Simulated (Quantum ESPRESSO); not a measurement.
# Cl-SiSi-Cl chair, 1 layer: a series in biaxial strain, part 4 of 7

Aim: how the results for Cl-SiSi-Cl chair, 1 layer change with biaxial strain.

Quantum ESPRESSO 7.5; plane-wave DFT, PBE, GBRV ultrasoft pseudopotentials.

So far. Step 2 (Relaxing cell and ions of the reference):  The last row is no step: it is a fresh SCF in the final cell with a new plane-wave basis, -1 meV from the row before. Step 3 (Relaxation with pw.x, -4 %): The relaxation lowers the energy by 4 meV an atom.

**6. Bands along a path, -4 %**

Bands along a path place the edges.

Contents of m0.bands.in:

```
&control
  prefix = 'm0.bands'
  outdir = './out'
  pseudo_dir = './pseudo'
  calculation = 'bands'
/
&system
  ibrav = 0
  nat = 4
  ntyp = 2
  ecutwfc = 40
  ecutrho = 200
  occupations = 'smearing'
  smearing = 'fd'
  degauss = 0.002
  nbnd = 17
/
&electrons
  conv_thr = 1e-07
  mixing_beta = 0.4
  electron_maxstep = 120
  mixing_mode = 'plain'
/
ATOMIC_SPECIES
  Cl  35.4500  cl_pbe_v1.4.uspp.F.UPF
  Si  28.0850  si_pbe_v1.uspp.F.UPF
CELL_PARAMETERS angstrom
  3.78590090400000 0.00000000000000 0.00000000000000
  -1.89295045248000 3.27868635936000 0.00000000000000
  0.00000000000000 0.00000000000000 20.00000000000000
ATOMIC_POSITIONS crystal
  Cl  0.666666666700 0.333333333300 0.376808752000
  Si  0.666666666700 0.333333333300 0.480431601000
  Si  0.333333333300 0.666666666700 0.519568399000
  Cl  0.333333333300 0.666666666700 0.623191248000
K_POINTS crystal_b
4
  0.0000000000 0.0000000000 0.0000000000 12
  0.5000000000 0.0000000000 0.0000000000 12
  0.3333333333 0.3333333333 0.0000000000 12
  0.0000000000 0.0000000000 0.0000000000 1
```

Started as:

```console
$ cp -r out/m0.scf.save out/m0.bands.save
$ cp out/m0.scf.xml out/m0.bands.xml
$ OMP_NUM_THREADS=1 mpirun -n 4 pw.x -nk 4 -in m0.bands.in > m0.bands.out
```

Log:

```text
[banner, memory and clock lines left out]
Program PWSCF v.7.5 starts

          URL

     Atomic positions and unit cell read from directory:
     ./out/m0.bands.save/

     Message from routine setup:
     using ibrav=0 with symmetry is DISCOURAGED, use correct ibrav instead

     G-vector sticks info

     bravais-lattice index     =            0
     lattice parameter (alat)  =       7.1543  a.u.
     unit-cell volume          =    1675.3121 (a.u.)^3
     number of atoms/cell      =            4
     number of atomic types    =            2
     number of electrons       =        22.00
     number of Kohn-Sham states=           17
     kinetic-energy cutoff     =      40.0000  Ry
     charge density cutoff     =     200.0000  Ry
     Exchange-correlation= SLA  PW   PBE  PBE
                           (   1   4   3   4   0   0   0)

     celldm(1)=   7.154316  celldm(2)=   0.000000  celldm(3)=   0.000000
     celldm(4)=   0.000000  celldm(5)=   0.000000  celldm(6)=   0.000000

     crystal axes: (cart. coord. in units of alat)
               a(1) = (   1.000000   0.000000   0.000000 )
               a(2) = (  -0.500000   0.866025   0.000000 )
               a(3) = (   0.000000   0.000000   5.282758 )

     reciprocal axes: (cart. coord. in units 2 pi/alat)
               b(1) = (  1.000000  0.577350 -0.000000 )
               b(2) = (  0.000000  1.154701  0.000000 )
               b(3) = (  0.000000 -0.000000  0.189295 )

     PseudoPot. # 1 for Cl read from file:
     ./pseudo/cl_pbe_v1.4.uspp.F.UPF
     Pseudo is Ultrasoft + core correction, Zval =  7.0
     Generated by new atomic code, or converted to UPF format
     Using radial grid of  909 points,  6 beta functions with:
                l(1) =   0
                l(2) =   0
                l(3) =   1
                l(4) =   1
                l(5) =   2
                l(6) =   2
     Q(r) pseudized with  8 coefficients,  rinner =    1.300   1.300   1.300
                                                       1.300   1.300

     PseudoPot. # 2 for Si read from file:
     ./pseudo/si_pbe_v1.uspp.F.UPF
     Pseudo is Ultrasoft + core correction, Zval =  4.0
     Generated by new atomic code, or converted to UPF format
     Using radial grid of  899 points,  6 beta functions with:
                l(1) =   0
                l(2) =   0
                l(3) =   1
                l(4) =   1
                l(5) =   2
                l(6) =   2
     Q(r) pseudized with  8 coefficients,  rinner =    0.900   0.900   0.900
                                                       0.900   0.900

     atomic species   valence    mass     pseudopotential
     Cl                7.00    35.45000     Cl( 1.00)
     Si                4.00    28.08500     Si( 1.00)

     12 Sym. Ops., with inversion, found

   Cartesian axes

     site n.     atom                  positions (alat units)
         1        Cl     tau(   1) = (   0.5000000   0.2886751   1.9905896  )
         2        Si     tau(   2) = (   0.5000000   0.2886751   2.5380041  )
         3        Si     tau(   3) = (  -0.0000000   0.5773503   2.7447544  )
         4        Cl     tau(   4) = (  -0.0000000   0.5773503   3.2921688  )

     number of k points=    37  Fermi-Dirac smearing, width (Ry)=  0.0020
                       cart. coord. in units 2pi/alat
        k(    1) = (   0.0000000   0.0000000   0.0000000), wk =   0.0540541
        k(    2) = (   0.0416667   0.0240563   0.0000000), wk =   0.0540541
        k(    3) = (   0.0833333   0.0481125   0.0000000), wk =   0.0540541
        k(    4) = (   0.1250000   0.0721688   0.0000000), wk =   0.0540541
        k(    5) = (   0.1666667   0.0962250   0.0000000), wk =   0.0540541
        k(    6) = (   0.2083333   0.1202813   0.0000000), wk =   0.0540541
        k(    7) = (   0.2500000   0.1443376   0.0000000), wk =   0.0540541
        k(    8) = (   0.2916667   0.1683938   0.0000000), wk =   0.0540541
        k(    9) = (   0.3333333   0.1924501   0.0000000), wk =   0.0540541
        k(   10) = (   0.3750000   0.2165064   0.0000000), wk =   0.0540541
        k(   11) = (   0.4166667   0.2405626   0.0000000), wk =   0.0540541
        k(   12) = (   0.4583333   0.2646189   0.0000000), wk =   0.0540541
        k(   13) = (   0.5000000   0.2886751   0.0000000), wk =   0.0540541
        k(   14) = (   0.4861111   0.3127314   0.0000000), wk =   0.0540541
        k(   15) = (   0.4722222   0.3367877   0.0000000), wk =   0.0540541
        k(   16) = (   0.4583333   0.3608439   0.0000000), wk =   0.0540541
        k(   17) = (   0.4444444   0.3849002   0.0000000), wk =   0.0540541
        k(   18) = (   0.4305556   0.4089564   0.0000000), wk =   0.0540541
        k(   19) = (   0.4166667   0.4330127   0.0000000), wk =   0.0540541
        k(   20) = (   0.4027778   0.4570690   0.0000000), wk =   0.0540541
        k(   21) = (   0.3888889   0.4811252   0.0000000), wk =   0.0540541
        k(   22) = (   0.3750000   0.5051815   0.0000000), wk =   0.0540541
        k(   23) = (   0.3611111   0.5292377   0.0000000), wk =   0.0540541
        k(   24) = (   0.3472222   0.5532940   0.0000000), wk =   0.0540541
        k(   25) = (   0.3333333   0.5773503   0.0000000), wk =   0.0540541
        k(   26) = (   0.3055556   0.5292377   0.0000000), wk =   0.0540541
        k(   27) = (   0.2777778   0.4811252   0.0000000), wk =   0.0540541
        k(   28) = (   0.2500000   0.4330127   0.0000000), wk =   0.0540541
        k(   29) = (   0.2222222   0.3849002   0.0000000), wk =   0.0540541
        k(   30) = (   0.1944444   0.3367877   0.0000000), wk =   0.0540541
        k(   31) = (   0.1666667   0.2886751   0.0000000), wk =   0.0540541
        k(   32) = (   0.1388889   0.2405626   0.0000000), wk =   0.0540541
        k(   33) = (   0.1111111   0.1924501   0.0000000), wk =   0.0540541
        k(   34) = (   0.0833333   0.1443376   0.0000000), wk =   0.0540541
        k(   35) = (   0.0555556   0.0962250   0.0000000), wk =   0.0540541
        k(   36) = (   0.0277778   0.0481125   0.0000000), wk =   0.0540541
        k(   37) = (   0.0000000   0.0000000   0.0000000), wk =   0.0540541

     Dense  grid:    79917 G-vectors     FFT dimensions: (  36,  36, 180)

     Smooth grid:    57195 G-vectors     FFT dimensions: (  30,  30, 160)

     The potential is recalculated from file :
     ./out/m0.bands.save/charge-density

     negative rho (up, down):  2.929E-02 0.000E+00
     Starting wfcs are   16 randomized atomic wfcs +    1 random wfcs

     Band Structure Calculation
     Davidson diagonalization with overlap

     ethr =  4.55E-10,  avg # of iterations = 54.0

     End of band structure calculation

          k = 0.0000 0.0000 0.0000 (  7163 PWs)   bands (ev):

[...]
-17.9602 -17.8067 -12.5652  -8.2663  -6.3386  -4.7929  -4.7492  -4.5060
    -4.4853  -2.1240  -2.0050  -0.7405   1.5398   1.6692   1.7003   2.9118
     3.4710

          k = 0.0833 0.0481 0.0000 (  7171 PWs)   bands (ev):

   -17.9454 -17.7958 -12.5121  -8.2557  -6.3441  -4.9572  -4.7884  -4.5804
    -4.5005  -2.4794  -2.0977  -0.5828   1.4106   1.8900   2.0414   2.9775
     3.5264

          k = 0.1250 0.0722 0.0000 (  7177 PWs)   bands (ev):

   -17.9215 -17.7785 -12.4240  -8.2415  -6.3554  -5.2094  -4.8491  -4.6945
    -4.5252  -2.9072  -2.2278  -0.4177   1.2327   2.2275   2.5244   3.0786
     3.6164

          k = 0.1667 0.0962 0.0000 (  7155 PWs)   bands (ev):

   -17.8901 -17.7558 -12.3013  -8.2292  -6.3764  -5.5242  -4.9258  -4.8342
    -4.5582  -3.3408  -2.3737  -0.2690   1.0436   2.6494   3.0348   3.2310
     3.7281

          k = 0.2083 0.1203 0.0000 (  7149 PWs)   bands (ev):

   -17.8528 -17.7294 -12.1450  -8.2290  -6.4150  -5.8678  -5.0123  -4.9833
    -4.5972  -3.7472  -2.5194  -0.1535   0.8802   3.1190   3.1508   3.6823
     3.8221

          k = 0.2500 0.1443 0.0000 (  7128 PWs)   bands (ev):

   -17.8119 -17.7010 -11.9564  -8.2574  -6.4967  -6.1827  -5.1268  -5.1020
    -4.6392  -4.1102  -2.6547  -0.0939   0.7794   2.9897   3.5867   3.9508
     4.0678

          k = 0.2917 0.1684 0.0000 (  7154 PWs)   bands (ev):

   -17.7700 -17.6728 -11.7379  -8.3387  -6.6784  -6.3715  -5.2530  -5.1889
    -4.6812  -4.4224  -2.7739  -0.1036   0.7643   2.7088   3.9790   4.1724
     4.3576

          k = 0.3333 0.1925 0.0000 (  7150 PWs)   bands (ev):

   -17.7298 -17.6469 -11.4936  -8.4979  -6.8866  -6.4650  -5.3545  -5.2676
    -4.7201  -4.6806  -2.8737  -0.1618   0.8212   2.4032   4.2285   4.4363
     4.6660

          k = 0.3750 0.2165 0.0000 (  7174 PWs)   bands (ev):

   -17.6940 -17.6254 -11.2314  -8.7355  -7.0277  -6.5348  -5.4295  -5.3335
    -4.8833  -4.7532  -2.9524  -0.2329   0.9197   2.1125   4.3436   4.7006
     4.9778

          k = 0.4167 0.2406 0.0000 (  7164 PWs)   bands (ev):

   -17.6652 -17.6096 -10.9680  -9.0129  -7.1011  -6.5908  -5.4792  -5.3831
    -5.0294  -4.7785  -3.0091  -0.2934   1.0403   1.8538   4.3836   4.8564
     5.1602

          k = 0.4583 0.2646 0.0000 (  7154 PWs)   bands (ev):

   -17.6462 -17.6005 -10.7440  -9.2588  -7.1322  -6.6281  -5.5071  -5.4138
    -5.1179  -4.7943  -3.0433  -0.3325   1.1689   1.6412   4.3935   4.8671
     5.4343

          k = 0.5000 0.2887 0.0000 (  7160 PWs)   bands (ev):

   -17.6394 -17.5976 -10.6464  -9.3658  -7.1403  -6.6413  -5.5159  -5.4242
    -5.1476  -4.7996  -3.0548  -0.3459   1.2487   1.5332   4.3948   4.8616
     5.7367

          k = 0.4861 0.3127 0.0000 (  7170 PWs)   bands (ev):

   -17.6387 -17.5973 -10.6404  -9.3657  -7.1378  -6.6403  -5.5159  -5.4477
    -5.1432  -4.8058  -3.0912  -0.2793   1.2551   1.5375   4.3226   4.9266
     5.7506

          k = 0.4722 0.3368 0.0000 (  7176 PWs)   bands (ev):

   -17.6368 -17.5962 -10.6224  -9.3657  -7.1304  -6.6375  -5.5161  -5.5152
    -5.1317  -4.8237  -3.1898  -0.0916   1.2745   1.5502   4.1650   5.0638
     5.7790

          k = 0.4583 0.3608 0.0000 (  7168 PWs)   bands (ev):

   -17.6336 -17.5945 -10.5925  -9.3667  -7.1181  -6.6330  -5.6196  -5.5168
    -5.1156  -4.8516  -3.3274   0.1900   1.3080   1.5711   3.9764   5.2214
     5.8097

          k = 0.4444 0.3849 0.0000 (  7156 PWs)   bands (ev):

   -17.6293 -17.5924 -10.5507  -9.3702  -7.1012  -6.6275  -5.7531  -5.5185
    -5.0960  -4.8865  -3.4823   0.5351   1.3598   1.5994   3.7753   5.3808
     5.8508

          k = 0.4306 0.4090 0.0000 (  7140 PWs)   bands (ev):

   -17.6241 -17.5899 -10.4972  -9.3782  -7.0797  -6.6217  -5.9061  -5.5222
    -5.0736  -4.9248  -3.6397   0.9044   1.4487   1.6342   3.5700   5.5268
     5.8998

          k = 0.4167 0.4330 0.0000 (  7166 PWs)   bands (ev):

   -17.6182 -17.5873 -10.4322  -9.3935  -7.0540  -6.6166  -6.0685  -5.5288
    -5.0494  -4.9621  -3.7908   1.2055   1.6530   1.6741   3.3663   5.6359
     5.9491

          k = 0.4028 0.4571 0.0000 (  7170 PWs)   bands (ev):

   -17.6119 -17.5848 -10.3558  -9.4195  -7.0245  -6.6132  -6.2296  -5.5387
    -5.0246  -4.9942  -3.9302   1.3583   1.7168   2.0422   3.1697   5.6802
     5.9640

          k = 0.3889 0.4811 0.0000 (  7171 PWs)   bands (ev):

   -17.6055 -17.5827 -10.2684  -9.4598  -6.9922  -6.6126  -6.3789  -5.5518
    -5.0174  -5.0015  -4.0536   1.4484   1.7584   2.5225   2.9862   5.6419
     5.8194

          k = 0.3750 0.5052 0.0000 (  7175 PWs)   bands (ev):

   -17.5991 -17.5813 -10.1704  -9.5179  -6.9587  -6.6161  -6.5063  -5.5669
    -5.0295  -4.9835  -4.1565   1.5238   1.7928   2.8237   3.0385   5.5225
     5.5351

          k = 0.3611 0.5292 0.0000 (  7181 PWs)   bands (ev):

   -17.5933 -17.5810 -10.0622  -9.5964  -6.9280  -6.6244  -6.6017  -5.5812
    -5.0299  -4.9748  -4.2338   1.5958   1.8096   2.6939   3.5691   5.2287
     5.3414

          k = 0.3472 0.5533 0.0000 (  7183 PWs)   bands (ev):

   -17.5883 -17.5818  -9.9444  -9.6965  -6.9072  -6.6537  -6.6379  -5.5918
    -5.0191  -4.9794  -4.2810   1.6677   1.7951   2.6109   4.0858   4.9477
     5.1226

          k = 0.3333 0.5774 0.0000 (  7167 PWs)   bands (ev):

   -17.5843 -17.5843  -9.8176  -9.8176  -6.9017  -6.6560  -6.6560  -5.5959
    -4.9983  -4.9983  -4.2964   1.7407   1.7407   2.5836   4.3913   4.8851
     4.8851

          k = 0.3056 0.5292 0.0000 (  7191 PWs)   bands (ev):

   -17.5948 -17.5807 -10.1120  -9.5413  -6.8965  -6.7011  -6.5581  -5.5769
    -5.0641  -4.9314  -4.2451   1.5408   1.8925   2.6663   3.9543   4.3985
     5.7299

          k = 0.2778 0.4811 0.0000 (  7165 PWs)   bands (ev):

   -17.6141 -17.5844 -10.4502  -9.2437  -6.8533  -6.7428  -6.3933  -5.5166
    -5.1298  -4.8373  -4.1199   1.2963   2.0547   2.8478   3.4436   3.9337
     5.9031

          k = 0.2500 0.4330 0.0000 (  7175 PWs)   bands (ev):

   -17.6425 -17.5961 -10.8020  -8.9424  -6.7780  -6.7578  -6.1906  -5.4140
    -5.1666  -4.7209  -3.9479   1.0502   2.2220   2.9981   3.0594   3.5263
     5.4852

          k = 0.2222 0.3849 0.0000 (  7153 PWs)   bands (ev):

   -17.6796 -17.6159 -11.1451  -8.6645  -6.7173  -6.6868  -5.9670  -5.2718
    -5.1628  -4.5825  -3.7395   0.8109   2.3149   2.7127   3.0334   3.4299
     5.0727

          k = 0.1944 0.3368 0.0000 (  7137 PWs)   bands (ev):

   -17.7236 -17.6424 -11.4648  -8.4440  -6.5930  -6.5902  -5.7398  -5.1156
    -5.0998  -4.4143  -3.4976   0.5774   2.1227   2.7241   2.8028   3.6726
     4.6453

          k = 0.1667 0.2887 0.0000 (  7145 PWs)   bands (ev):

   -17.7718 -17.6737 -11.7521  -8.3046  -6.5079  -6.3597  -5.5199  -5.0312
    -4.9206  -4.1961  -3.2253   0.3479   1.8747   2.4322   3.0272   3.9018
     4.2910

          k = 0.1389 0.2406 0.0000 (  7161 PWs)   bands (ev):

   -17.8210 -17.7071 -12.0012  -8.2402  -6.4400  -6.0430  -5.3093  -4.9253
    -4.7641  -3.9020  -2.9319   0.1218   1.6822   2.1800   3.2176   3.9429
     4.0593

          k = 0.1111 0.1925 0.0000 (  7161 PWs)   bands (ev):

   -17.8674 -17.7397 -12.2083  -8.2253  -6.3925  -5.6821  -5.1100  -4.8150
    -4.6463  -3.5230  -2.6366  -0.0999   1.5622   1.9698   3.2419   3.7149
     3.8757

          k = 0.0833 0.1443 0.0000 (  7157 PWs)   bands (ev):

   -17.9077 -17.7685 -12.3713  -8.2348  -6.3630  -5.3254  -4.9373  -4.7070
    -4.5654  -3.0752  -2.3672  -0.3161   1.5162   1.8031   3.0257   3.1297
     3.6740

          k = 0.0556 0.0962 0.0000 (  7177 PWs)   bands (ev):

   -17.9389 -17.7911 -12.4886  -8.2515  -6.3468  -5.0202  -4.8170  -4.6002
    -4.5143  -2.5970  -2.1532  -0.5256   1.5306   1.6816   2.3117   3.0053
     3.5512

          k = 0.0278 0.0481 0.0000 (  7155 PWs)   bands (ev):

   -17.9586 -17.8054 -12.5593  -8.2650  -6.3392  -4.8111  -4.7544  -4.5136
    -4.4877  -2.1687  -2.0173  -0.7184   1.5709   1.6071   1.7816   2.9193
     3.4772

          k = 0.0000 0.0000 0.0000 (  7163 PWs)   bands (ev):

   -17.9653 -17.8104 -12.5829  -8.2701  -6.3370  -4.7356  -4.7356  -4.4803
    -4.4803  -1.9710  -1.9710  -0.8179   1.5707   1.5920   1.5920   2.8890
     3.4524

     XML data file, pseudopotentials, collected wavefunctions

                                        0.00s GPU  (     556 calls)
```

The job ended after 20 s (4 MPI ranks of Intel Xeon Platinum 8488C (Sapphire Rapids), shared host; peak memory 0.39 GiB).

Band numbers count within the set of bands kept for display. Electronic bands along the path, in eV, zero at the highest filled level of the SCF mesh; v1 is the highest filled band, c1 the lowest empty one:

```csv
point,v4,v3,v2,v1,c1,c2,c3,c4
Γ,-2.51,-2.51,0.00,0.00,1.15,3.54,3.56,3.56
halfway,-3.13,-2.67,-2.14,-0.68,1.88,2.75,4.96,5.56
M,-3.45,-3.18,-2.83,-1.08,1.63,3.22,3.50,6.37
halfway,-3.56,-3.08,-2.99,-1.82,3.18,3.62,3.65,5.34
K,-3.62,-3.03,-3.03,-2.33,3.71,3.71,4.55,6.36
halfway,-3.06,-2.95,-2.23,-1.25,2.32,3.85,4.40,5.00
Γ,-2.51,-2.51,0.00,0.00,1.15,3.54,3.56,3.56
```

Along this path the valence top lies at Γ and the conduction bottom at Γ.

(Continued in part 5 of 7.)

[Logs are printed without paths, hosts, clocks, repeated set-up lines and the standing remarks that a program may print on its own settings, such as how far it seeks lower states.]

[Hosts, paths, dates, database ids (printed as entryN), source tags and the programs' standing remarks are cut or masked in the printed files.]

[Maps of the electrostatic potential energy from the unnamed code leave out the sawtooth potential of an applied field or a dipole correction, so their vacuum need not be flat; planar profiles and work functions include it.]
